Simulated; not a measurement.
# 2H-TaOSe bilayer (2H stacking) in a perpendicular field, part 2 of 4

Aim: how the 2H-TaOSe bilayer (2H stacking) screens a field along its normal, and what the field does to its bands. A positive field points along +c.

Plane-wave DFT, PBE-D3(BJ), built-in PAW.

So far. Step 2 (Relaxation): The lattice constant a goes from 3.247 to 3.192 Å.

## Step 3: Single point, field 0

A sawtooth potential applies the field, turning back in the middle of the vacuum. With the dipole correction the typed value is the field outside the slab. The induced dipole is small, so the SCF threshold is tight.

The cell differs from the one that the last finished run ended in (c 49.765 → 26.529 Å).

input.yaml reads:

```yaml
crystal:
  lattice:
    - [3.1916486702, 0.0, 0.0]
    - [-1.5958243351, 2.7640488284, 0.0]
    - [0.0, 0.0, 26.5293797719]
  atoms:
    - { symbol: Se, position: [0.3333333333, 0.6666666667, 0.3392465288], spin: 0.02 }
    - { symbol: Ta, position: [0.0, 0.0, 0.4075337548], spin: 0.19 }
    - { symbol: O, position: [0.3333333333, 0.6666666667, 0.4463498302], spin: 0.07 }
    - { symbol: Se, position: [0.0, 0.0, 0.5536029357], spin: 0.02 }
    - { symbol: Ta, position: [0.3333333333, 0.6666666667, 0.6218384656], spin: 0.19 }
    - { symbol: O, position: [0.0, 0.0, 0.6607534712], spin: 0.07 }
magnetization:
  spin_polarized: true
kpoints:
  mp_grid: { grid: [18, 18, 1] }
  band_path:
    path: [[0, 0, 0], [0.5, 0, 0], [0.33333333, 0.33333333, 0], [0, 0, 0]]
    npoints: 16
hamiltonian:
  xc: pbe
  dispersion: d3bj
scf:
  occupations: { method: fermi_dirac, width: 0.02585 }
  convergence: { dr2_threshold: 1.0e-10 }
efield:
  axis: 3
  dipole_correction: true
  ramp_position: 0.97
  ramp_width: 0.06
  amplitude: 0
output:
  dos: { projected: true, e_range: [-6, 5] }
  bader: true
  write_potential: true
  write_density: true
  volumetric_format: npy
  elf: true
```

Command:

```sh
$ dft run input.yaml --threads 4 --pin off --max-ram 6144MiB --backend cpu --events-out ev --progress --plain --runs-dir out
```

Numbers of over 12 decimals in the logs are rounded to 6 here.

Output:

```text
[...]
Crystal: 6 atoms, lattice volume = 234.039 Å³
Basis set: ecut = 420 eV, 4625 PW (Γ)
Bands: 43, of which v1, the nominal top of the filled ones, is band 35 counted from 1 (34 counted from 0)
Symmetry: 6 space group operations
k-points: 37 of 324 (time reversal used)
[...]
Starting moments: Σ|m| = 0.56 μB on 6 of 6 sites
[...]
SCF iter   1: F=—  HF=-31936.299827 eV  |F-HF|=—  |Δ(HF+E_count)|=         —  Δρ=2.20e-2 (↑2.16e-2 ↓2.20e-2)  dr2=5.44e0  dr2_m=4.87e-3  M=0.593 μB ∫|m|=0.595 μB  β_m=1.00  ethr=3.10e-3  p=-0.000 e·Å  D=-4.70e-7 V/Å  ΔV_dip=0.00 eV  dr2_dipole=7.85e-2  V_vac-E_F(+/−)=5.77/5.77 eV  ⟨swp⟩=9.4  Hψ=14096  notcnv=0
[...]
efield: sawtooth ramp at fractional position 0.9700 (set: `efield.ramp_position`, or a place that a band, a saddle search or an elastic batch's reference lends), width 0.0600; the density the first Hamiltonian is built on has a dipole p = -0.000 e·Å; the dipole correction subtracts the counter field D = -4.70e-7 V/Å, which shifts the + side's vacuum level by +0.00 eV against the − side's; the planar-averaged density in the ramp window peaks in size at 7.8e-6 e/Å³
[...]
SCF iter   2: F=—  HF=-31939.692419 eV  |F-HF|=—  |Δ(HF+E_count)|=    3.39e0  Δρ=1.24e-2 (↑1.24e-2 ↓1.22e-2)  dr2=1.67e0  dr2_m=1.11e-2  M=0.978 μB ∫|m|=0.983 μB  β_m=0.47  ethr=3.10e-3  p=-0.005 e·Å  D=-3.48e-3 V/Å  ΔV_dip=0.09 eV  dr2_dipole=3.21e-2  V_vac-E_F(+/−)=5.35/5.26 eV  ⟨swp⟩=2.2  Hψ=5540  notcnv=0  defer=110
density mixer auto → msr1: a metal under ldos (density of states about μ 1.05 of a free-electron gas's, 18 screened modes)
SCF iter   3: F=—  HF=-31942.880872 eV  |F-HF|=—  |Δ(HF+E_count)|=    3.19e0  Δρ=6.06e-3 (↑5.65e-3 ↓6.06e-3)  dr2=1.40e-1  dr2_m=4.59e-3  M=1.209 μB ∫|m|=1.219 μB  β_m=0.63  ethr=2.38e-3  p=-0.006 e·Å  D=-4.67e-3 V/Å  ΔV_dip=0.12 eV  dr2_dipole=5.85e-3  V_vac-E_F(+/−)=5.00/4.88 eV  ⟨swp⟩=3.4  Hψ=5453  notcnv=0  defer=111
[...]
SCF iter  15: F=-31943.018469 eV  HF=-31943.018469 eV  |F-HF|=1.82e-11  |Δ(HF+E_count)|=  3.31e-10  Δρ=5.13e-8 (↑4.00e-8 ↓5.13e-8)  dr2=2.38e-11  dr2_m=4.85e-13  M=1.294 μB ∫|m|=1.310 μB  ethr=1.00e-12  p=-0.022 e·Å  D=-1.68e-2 V/Å  ΔV_dip=0.45 eV  dr2_dipole=6.81e-14  V_vac-E_F(+/−)=5.42/4.98 eV  ⟨swp⟩=10.7  Hψ=12269  notcnv=0
SCF 1 converged in 15 iterations: F = -31943.018469 eV  dr2 = 2.38e-11
[...]
NSCF: frozen V_eff on 49 k-points
efield: sawtooth ramp at fractional position 0.9700 (kept from the solve that this one continues, or follows in the run), width 0.0600; the density the first Hamiltonian is built on has a dipole p = -0.022 e·Å; the dipole correction subtracts the counter field D = -1.68e-2 V/Å, which shifts the + side's vacuum level by +0.45 eV against the − side's; the planar-averaged density in the ramp window peaks in size at 7.9e-6 e/Å³
SCF converged after 15 iterations
Magnetization: 1.2941 μB (35.6471 up, 34.3529 down)
Absolute magnetization: 1.3095 μB (∫|ρ↑−ρ↓|, with the PAW one-centre terms)
[...]
Per-site moments (μB) at R_I (Å): [(0.016861, 1.065935), (0.192270, 0.870752), (0.069999, 0.870752), (0.018818, 1.065539), (0.201255, 0.871281), (0.074941, 0.871281)]
Free energy (F): -31943.018469 eV
[...]
Internal energy: -31943.011133 eV  (E = F + TS)
E sigma→0 (E₀):  -31943.014801 eV
Entropy (-TS):   -0.007336 eV (-1.223 meV/atom)
Fermi energy:    2.217321 eV
Dipole field:    D = -0.016820 V/Å  (p = -0.021754 e·Å, saw-weighted, corrected)
Work function:   Φ+ = 5.4233 eV   Φ− = 4.9771 eV
Levels:          The Fermi level and band energies are counted from a zero that moves with the ramp; work functions are not
[...]
--- Band table (eV; the first three rows and the last of 74) ---
  k-point 0 ↑: bands = [... 31 lower, 1.3966, 1.4343, 1.4343, 2.9531, 3.3140, 5.2859, 5.6249, 5.6249, ... 4 higher]
  k-point 1 ↑: bands = [... 31 lower, 1.2430, 1.3502, 1.3882, 2.9730, 3.2404, 5.1509, 5.4103, 5.4781, ... 4 higher]
  k-point 2 ↑: bands = [... 31 lower, 0.7631, 1.2329, 1.2709, 2.9021, 2.9720, 5.0537, 5.1559, 5.2064, ... 4 higher]
  k-point 36 ↓: bands = [... 31 lower, -1.5893, 0.0045, 0.0246, 2.3893, 2.4108, 4.6144, 4.6687, 5.8897, ... 4 higher]
--- Bader charges: 6 sites ---
  site symbol  charge [e]  shift [e]    m [muB]
     0     Se     -0.6727     0.0031     0.0573
     1     Ta      1.8587     0.0024     0.4556
     2      O     -1.2082     0.0007     0.1164
     3     Se     -0.6528     0.0031     0.0636
     4     Ta      1.8685     0.0024     0.4764
     5      O     -1.1936     0.0007     0.1249
  estimated error of the sums over rays = 7.8e-4 e
```

It took 34 s on 4 threads of Intel Xeon Platinum 8559C (Emerald Rapids), shared host; peak memory 1.2 GiB; 2.2 min of CPU time.

Numbers from this step:

```
energy at zero smearing        : -31943.0148 eV
total moment                   : 1.294 μB
site moments                   : 0.01686, 0.1923, 0.07000, 0.01882, 0.2013, 0.07494 μB
work function, upper face      : 5.423 eV
work function, lower face      : 4.977 eV
dipole along the normal        : -0.02175 e·Å
step between the vacuum levels : 0.4462 eV
```

Running mean over a fixed 2.5 Å (it still follows the layers) of the planar mean; the ramp of the sawtooth is left out. Table of electron's electrostatic potential energy less the Fermi level by z:

z (Å), electron's electrostatic potential energy less the Fermi level (eV) and a bar from the least value:
```
      3.5        5.0 #############################
      4.0        5.0 #############################
      4.5        5.0 #############################
      5.0        5.0 #############################
      5.5        5.0 #############################
      6.0        4.9 #############################
      6.5        4.8 #############################
      7.0        4.1 ############################
      7.5        2.4 #########################
      8.0        0.4 #####################
      8.5       -1.7 #################
      9.0       -3.9 #############
      9.5       -7.2 #######
     10.0       -9.8 ###
     10.5      -11.1 
     11.0      -11.1 
     11.5       -9.4 ###
     12.0       -5.6 ##########
     12.5       -1.6 #################
     13.0        0.4 #####################
     13.5        0.6 #####################
     14.0       -1.0 ###################
     14.5       -2.9 ###############
     15.0       -5.9 ##########
     15.5       -9.1 ####
     16.0      -10.8 #
     16.5      -11.3 
     17.0      -10.3 ##
     17.5       -7.1 ########
     18.0       -2.5 ################
     18.5        1.3 #######################
     19.0        4.1 ############################
     19.5        5.2 ##############################
     20.0        5.4 ##############################
     20.5        5.4 ##############################
     21.0        5.4 ##############################
     21.5        5.4 ##############################
     22.0        5.4 ##############################
     22.5        5.4 ##############################
     23.0        5.4 ##############################
```

The density of states has structure finer than the step of the table below, so its rows give means over 0.25 eV, whole bins alone (the curve runs from -6 to 1.99 eV). Peaks (eV: height): total -5.720: 8.20, -5.170: 17.1, -5.090: 12.1, -5.040: 13.2, -2.280: 15.8, -2.200: 19.5, -0.400: 11.5; up -5.750: 4.13, -5.170: 13.2, -5.090: 5.37, -4.760: 2.56, -2.610: 3.38, -2.280: 13.8, -0.400: 11.5; down -5.560: 4.39, -5.040: 11.3, -2.200: 16.3, 0.180: 6.95.

Density of states against energy, zero at the Fermi level; means over each step; values in states/eV a cell:

```csv
energy (eV),total,up,down
-5.75,6.44,3.64,2.81
-5.50,6.73,3.05,3.68
-5.25,8.50,5.41,3.10
-5.00,7.48,2.31,5.17
-4.75,2.97,1.57,1.41
-4.50,3.65,1.78,1.88
-4.25,2.79,1.20,1.59
-4.00,1.53,0.727,0.800
-3.75,1.57,0.802,0.766
-3.50,1.72,0.912,0.808
-3.25,2.42,1.21,1.21
-3.00,1.30,0.587,0.717
-2.75,2.04,1.31,0.725
-2.50,4.81,2.37,2.44
-2.25,8.94,4.67,4.27
-2.00,2.98,1.29,1.69
-1.75,2.23,1.14,1.09
-1.50,3.19,1.79,1.40
-1.25,2.95,1.29,1.66
-1.00,1.64,0.750,0.891
-0.75,1.06,0.446,0.609
-0.50,4.50,4.47,0.0348
-0.25,1.82,1.53,0.286
0.00,3.88,0.499,3.38
0.25,2.87,0.380,2.49
0.50,0.864,0.348,0.516
0.75,0.787,0.398,0.389
1.00,0.455,0.112,0.343
1.25,0.387,0,0.387
1.50,0.0782,0,0.0782
1.75,0,0,0
```

Projected DOS per atom over height of the atomic layer and energy from the Fermi level. Layers: Se Ta O Se Ta O from below.

Values in states/eV, 22 rows by 6 columns, each cell a mean:
```
0.00 0.00 0.00 0.00 0.00 0.00
0.00 0.03 0.01 0.00 0.03 0.01
0.02 0.13 0.06 0.02 0.13 0.06
0.03 0.23 0.09 0.03 0.23 0.10
0.05 0.48 0.12 0.06 0.53 0.13
0.16 1.49 0.31 0.17 1.44 0.32
0.21 1.28 0.29 0.22 1.26 0.30
0.16 0.38 0.08 0.16 0.39 0.09
0.49 0.48 0.02 0.49 0.47 0.02
0.96 0.56 0.07 0.96 0.56 0.08
0.69 0.32 0.10 0.72 0.34 0.10
2.27 0.65 0.81 2.51 0.69 0.81
1.46 0.37 0.48 1.16 0.30 0.38
0.41 0.14 0.10 0.42 0.15 0.09
0.76 0.22 0.19 0.64 0.19 0.20
0.51 0.15 0.13 0.50 0.13 0.16
0.43 0.10 0.22 0.45 0.09 0.31
0.67 0.14 0.75 0.67 0.16 0.87
0.40 0.20 0.91 0.39 0.29 1.26
0.62 0.97 2.79 0.50 1.09 3.08
0.63 0.89 1.99 0.69 0.82 1.56
0.65 0.83 1.42 0.65 0.81 1.27
```
Columns: height of the atomic layer (Å) from 9 to 17.5 (not evenly spaced); rows upwards: energy from the Fermi level (eV) from -5.96 to 1.96.

Projected DOS per atom, spin up over height of the atomic layer and energy from the Fermi level. Layers: Se Ta O Se Ta O from below.

Ten even steps from '0' (0.00 states/eV) to '9' (1.42 states/eV), each cell a mean:
```
000000
000000
000000
000000
000000
010010
182182
010010
110110
320320
210210
722822
511411
100100
200200
100100
100100
202202
103104
228139
137125
235235
```
Columns: height of the atomic layer (Å) from 9 to 17.5 (not evenly spaced); rows upwards: energy from the Fermi level (eV) from -5.96 to 1.96.

Projected DOS per atom, spin down over height of the atomic layer and energy from the Fermi level. Layers: Se Ta O Se Ta O from below.

Ten even steps from '0' (0.00 states/eV) to '9' (1.66 states/eV), each cell a mean:
```
000000
000000
000000
000000
020020
071071
000000
000000
110110
210210
200200
612712
411301
100100
200100
100100
100101
202202
102103
139139
225224
123113
```
Columns: height of the atomic layer (Å) from 9 to 17.5 (not evenly spaced); rows upwards: energy from the Fermi level (eV) from -5.96 to 1.96.

Deep bands are left out, so band numbers here count from the lowest band kept and differ from the log's. The electronic bands at the labelled points (eV, zero at the Fermi level; # counts the bands kept):

```csv
point,up #11,up #12,up #13,up #14,down #11,down #12,down #13,down #14
Γ,-0.78,-0.78,0.74,1.10,-0.59,-0.59,1.25,1.56
halfway,-1.28,-1.26,-0.30,-0.18,-1.14,-1.12,0.19,0.31
M,-1.36,-1.33,-0.70,-0.59,-1.28,-1.24,-0.18,-0.05
halfway,-2.27,-2.24,-0.34,-0.31,-2.18,-2.16,0.19,0.23
K,-2.29,-2.28,-0.43,-0.42,-2.21,-2.19,0.17,0.19
halfway,-1.89,-1.77,-0.32,-0.27,-1.75,-1.66,0.17,0.23
Γ,-0.78,-0.78,0.74,1.10,-0.59,-0.59,1.25,1.56
```

Spin density in the ca plane at fractional y = 0.667, with atoms of Se and O and Ta within 0.2 Å of it.

Ten even steps from '0' (-0.34 × 1e-2 e/Å³) to '9' (8.56 × 1e-2 e/Å³), each cell a mean:
```
00000000000000000000000378410000000000134310
00000000000000000000000379410000000000134210
00000000000000000000001255210000000000146521
00000000000000000000000111122100000001249732
00000000000000000000000000288300000012675454
00000000000000000000000000399300000013775355
00000000000000000000000111133100000011249732
00000000000000000000001244211000000000147521
```
Columns run along c (16.0 Å, from fractional 0.07 to 0.67 of the cell), rows up along a (3.2 Å). Atoms in or near the plane, at fractional coordinates: Se at (0.34, 0.33), O at (0.45, 0.33), Ta at (0.62, 0.33).

Electrostatic potential energy in the ca plane at fractional y = 0.667, with atoms of Se and O and Ta within 0.2 Å of it. With pseudopotentials it is smooth inside the atoms' cores, unlike the true potential.

Values in eV, 5 rows by 16 columns, each cell a mean:
```
  7   7   7   7   7   4   1 -14  -5   6   4  -8   0   0   3   7
  7   7   7   7   6  -2  -2  -8  -3   6   5  -2  -2 -11   1   7
  7   7   7   7   5 -12 -12   0 -22  -3   7   4 -14 -39 -10   6
  7   7   7   7   4 -11 -12   1 -31  -8   7   4 -18 -42 -13   6
  7   7   7   7   6  -8  -7  -4  -5   5   6   1  -5 -22  -2   7
```
Columns run along c (16.0 Å, from fractional 0.13 to 0.73 of the cell; values clipped at the 3rd and 97th percentile), rows up along a (3.2 Å). Atoms in or near the plane, at fractional coordinates: Se at (0.34, 0.33), O at (0.45, 0.33), Ta at (0.62, 0.33).

ELF in the ca plane at fractional y = 0.667, with atoms of Se and O and Ta within 0.2 Å of it. It is the smooth field of the valence electrons, not physical close to the nuclei.

Ten even steps from '0' (0.00) to '9' (0.89), each cell a mean:
```
00000000000001234421342110004788776322466531
00000000000001123321342100004788776422466531
00000000000246777763112354101577774222234310
00000000012689987885226898500134542577511100
00000000024899952575248679820001213744841000
00000000025899952575248669820001214733841000
00000000013689987885226898610124432677621100
00000000000257888863112455201466764233233310
```
Columns run along c (16.0 Å, from fractional 0.13 to 0.73 of the cell), rows up along a (3.2 Å). Atoms in or near the plane, at fractional coordinates: Se at (0.34, 0.33), O at (0.45, 0.33), Ta at (0.62, 0.33).

The work function of the upper face is 5.42 eV.

## Step 4: Atoms held, field 0.1 V/Å

input.yaml, as its differences from that of step 3:

```diff
@@ -30,6 +30,4 @@
   ramp_width: 0.06
-  amplitude: 0
+  amplitude: 0.1
 output:
-  dos: { projected: true, e_range: [-6, 5] }
-  bader: true
   write_potential: true
@@ -37,2 +35 @@
   volumetric_format: npy
-  elf: true
```

Output:

```text
[...]
Crystal: 6 atoms, lattice volume = 234.039 Å³
Basis set: ecut = 420 eV, 4625 PW (Γ)
Bands: 43, of which v1, the nominal top of the filled ones, is band 35 counted from 1 (34 counted from 0)
Symmetry: 6 space group operations
k-points: 37 of 324 (time reversal used)
[...]
Starting moments: Σ|m| = 0.56 μB on 6 of 6 sites
[...]
k-point 0 ↑: bands = [... 31 lower, 1.3785, 1.4162, 1.4162, 2.9370, 3.2982, 5.2723, 5.6085, 5.6085, ... 4 higher]
  k-point 1 ↑: bands = [... 31 lower, 1.2249, 1.3320, 1.3701, 2.9570, 3.2246, 5.1379, 5.3925, 5.4590, ... 4 higher]
  k-point 2 ↑: bands = [... 31 lower, 0.7446, 1.2146, 1.2525, 2.8862, 2.9564, 5.0371, 5.1312, 5.1970, ... 4 higher]
  k-point 36 ↓: bands = [... 31 lower, -1.6041, -0.0215, 0.0120, 2.3694, 2.3958, 4.5953, 4.6573, 5.8684, ... 4 higher]
[key lines of the parts left out:]
SCF converged after 15 iterations
Magnetization: 1.2939 μB (35.6469 up, 34.3531 down)
Free energy (F): -31943.018779 eV
Fermi energy:    2.201603 eV
Dipole field:    D = 0.021626 V/Å  (p = 0.027970 e·Å, saw-weighted, corrected)
```

It took 22 s on 4 threads; peak memory 1.2 GiB; 83 s of CPU time.

The dipole is 0.0280 e·Å, 0.0497 e·Å from its value without field.

## Step 5: Atoms held, field -0.1 V/Å

input.yaml, as its differences from that of step 4:

```diff
@@ -30,3 +30,3 @@
   ramp_width: 0.06
-  amplitude: 0.1
+  amplitude: -0.1
 output:
```

Output:

```text
[...]
Crystal: 6 atoms, lattice volume = 234.039 Å³
Basis set: ecut = 420 eV, 4625 PW (Γ)
Bands: 43, of which v1, the nominal top of the filled ones, is band 35 counted from 1 (34 counted from 0)
Symmetry: 6 space group operations
k-points: 37 of 324 (time reversal used)
[...]
Starting moments: Σ|m| = 0.56 μB on 6 of 6 sites
[...]
k-point 0 ↑: bands = [... 31 lower, 1.4141, 1.4518, 1.4518, 2.9683, 3.3293, 5.2959, 5.6407, 5.6407, ... 4 higher]
  k-point 1 ↑: bands = [... 31 lower, 1.2606, 1.3678, 1.4058, 2.9883, 3.2556, 5.1611, 5.4260, 5.4968, ... 4 higher]
  k-point 2 ↑: bands = [... 31 lower, 0.7810, 1.2508, 1.2887, 2.9174, 2.9872, 5.0681, 5.1788, 5.2152, ... 4 higher]
  k-point 36 ↓: bands = [... 31 lower, -1.5750, 0.0300, 0.0366, 2.4086, 2.4254, 4.6331, 4.6795, 5.9100, ... 4 higher]
[key lines of the parts left out:]
SCF converged after 15 iterations
Magnetization: 1.2943 μB (35.6472 up, 34.3528 down)
Free energy (F): -31943.023129 eV
Fermi energy:    2.232465 eV
Dipole field:    D = -0.055243 V/Å  (p = -0.071451 e·Å, saw-weighted, corrected)
```

The job ended after 21 s (4 threads; peak memory 1.2 GiB).

The dipole is -0.0715 e·Å, -0.0497 e·Å from its value without field.

## Step 6: Atoms held, field 0.5 V/Å

input.yaml, as its differences from that of step 5:

```diff
@@ -30,3 +30,3 @@
   ramp_width: 0.06
-  amplitude: -0.1
+  amplitude: 0.5
 output:
```

Output:

```text
[...]
Crystal: 6 atoms, lattice volume = 234.039 Å³
Basis set: ecut = 420 eV, 4625 PW (Γ)
Bands: 43, of which v1, the nominal top of the filled ones, is band 35 counted from 1 (34 counted from 0)
Symmetry: 6 space group operations
k-points: 37 of 324 (time reversal used)
[...]
Starting moments: Σ|m| = 0.56 μB on 6 of 6 sites
[...]
k-point 1 ↑: bands = [... 31 lower, 1.1473, 1.2542, 1.2925, 2.8854, 3.1553, 5.0047, 5.2305, 5.3749, ... 4 higher]
  k-point 2 ↑: bands = [... 31 lower, 0.6656, 1.1358, 1.1739, 2.8164, 2.8884, 4.9245, 5.0166, 5.1473, ... 4 higher]
  k-point 36 ↓: bands = [... 31 lower, -1.6686, -0.1298, -0.0436, 2.2847, 2.3303, 4.5136, 4.6056, 5.7727, ... 4 higher]
[key lines of the parts left out:]
SCF converged after 17 iterations
Magnetization: 1.2924 μB (35.6462 up, 34.3538 down)
Free energy (F): -31943.069793 eV
Fermi energy:    2.132874 eV
Dipole field:    D = 0.175669 V/Å  (p = 0.227207 e·Å, saw-weighted, corrected)
```

Run time: 23 s. Hardware: 4 threads; peak memory 1.2 GiB.

The dipole is 0.227 e·Å, 0.249 e·Å from its value without field.

## Step 7: Single point, field -0.3 V/Å

input.yaml, as its differences from that of step 6:

```diff
@@ -30,4 +30,6 @@
   ramp_width: 0.06
-  amplitude: 0.5
+  amplitude: -0.3
 output:
+  dos: { projected: true, e_range: [-6, 5] }
+  bader: true
   write_potential: true
@@ -35 +37,2 @@
   volumetric_format: npy
+  elf: true
```

Output:

```text
[...]
Crystal: 6 atoms, lattice volume = 234.039 Å³
Basis set: ecut = 420 eV, 4625 PW (Γ)
Bands: 43, of which v1, the nominal top of the filled ones, is band 35 counted from 1 (34 counted from 0)
Symmetry: 6 space group operations
k-points: 37 of 324 (time reversal used)
[...]
Starting moments: Σ|m| = 0.56 μB on 6 of 6 sites
[...]
--- Bader charges: 6 sites ---
  site symbol  charge [e]  shift [e]    m [muB]
     0     Se     -0.6593     0.0031     0.0583
     1     Ta      1.8603     0.0024     0.4665
     2      O     -1.2082     0.0007     0.1196
     3     Se     -0.6523     0.0031     0.0625
     4     Ta      1.8623     0.0024     0.4669
     5      O     -1.2027     0.0007     0.1208
  estimated error of the sums over rays = 7.7e-4 e
[key lines of the parts left out:]
SCF converged after 15 iterations
Magnetization: 1.2946 μB (35.6473 up, 34.3527 down)
Free energy (F): -31943.047353 eV
Fermi energy:    2.261037 eV
Dipole field:    D = -0.132043 V/Å  (p = -0.170781 e·Å, saw-weighted, corrected)
```

Elapsed: 34 s, on 4 threads; peak memory 1.2 GiB.

The dipole is -0.171 e·Å, -0.149 e·Å from its value without field.

[end of part 2 of 4]

[Logs are printed without paths, hosts, clocks, repeated set-up lines and the standing remarks that a program may print on its own settings, such as how far it seeks lower states.]

[Hosts, paths, dates, database ids (printed as entryN), source tags and the programs' standing remarks are cut or masked in the printed files.]

[Maps of the electrostatic potential energy from the program leave out the sawtooth potential of an applied field or a dipole correction, so their vacuum need not be flat; planar profiles and work functions include it.]
